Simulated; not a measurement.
## Ca(100): dipole of the cell against applied field, fitted and tested on a withheld row

System: Ca(100), 7 Ca in the cell. Cell as run: a = 3.946, b = 3.946, c = 34.740 Å, angles 90.0, 90.0, 90.0°, 7 atoms. From the study “How Ca(100) screens a field”.

Method: plane-wave DFT, LDA, built-in PAW; screening of a field by a metal slab. The program's warnings: xc potential rough in thin density. The atoms are held at bulk positions with the tabulated experimental lattice constant.

Results; the value marked ? is withheld:

```csv
applied field (V/Å),dipole of the cell (e·Å)
-0.1,-0.1860
-0.03,?
0,0.0000
0.03,0.0558
0.1,0.1860
0.15,0.2790
```

Choose a law, fit it, and give the withheld dipole of the cell (applied field = -0.03 V/Å).

**Law.** In a weak field the induced dipole is proportional to the field, so the points should lie on a straight line whose intercept is the permanent dipole. In symbols, p = c0 + c1 F, with dipole of the cell in e·Å.

**Fit.** Least squares on 5 rows: the means are 0.036 for F and 0.06696 for the value; the sums about the means are Sxx = 0.03692 and Sxy = 0.0686712. So c1 = Sxy/Sxx = 1.86 and c0 = 0.06696 − c1 × 0.036 = 0.

```csv
applied field (V/Å),computed,fit,computed − fit
-0.1,-0.1860,-0.18600,0.00000
0,0.0000,0.00000,0.00000
0.03,0.0558,0.05580,0.00000
0.1,0.1860,0.18600,0.00000
0.15,0.2790,0.27900,0.00000
```

The slope, 1.86 e Å²/V, is the response of the cell; times 14.40 eV Å it is a polarisability volume α of 26.8 Å³. Over the cell's area of 15.57 Å², 4πα/A = 21.6 Å, which in a slab model is d (1 − 1/ε).

**Prediction.** At applied field = -0.03 V/Å the law predicts -0.05580 e·Å. The computed value is -0.0558 e·Å, within one unit of its last digit of the prediction. The row lies between fitted rows, so this is an interpolation. The miss is of the size of the rounding of the printed values.

Measured cost of this study's runs, whether or not they are used above (SCF, LDA, Ca, 7 atoms, k-mesh 14×14×1, cutoff 420 eV): 6 runs, 79 s to 1.7 min each, on 2 threads of Arm Neoverse V1, shared host.

[Logs are printed without paths, hosts, clocks, repeated set-up lines and the standing remarks that a program may print on its own settings, such as how far it seeks lower states.]

[Hosts, paths, dates, database ids (printed as entryN), source tags and the programs' standing remarks are cut or masked in the printed files.]

[Maps of the electrostatic potential energy from the program leave out the sawtooth potential of an applied field or a dipole correction, so their vacuum need not be flat; planar profiles and work functions include it.]
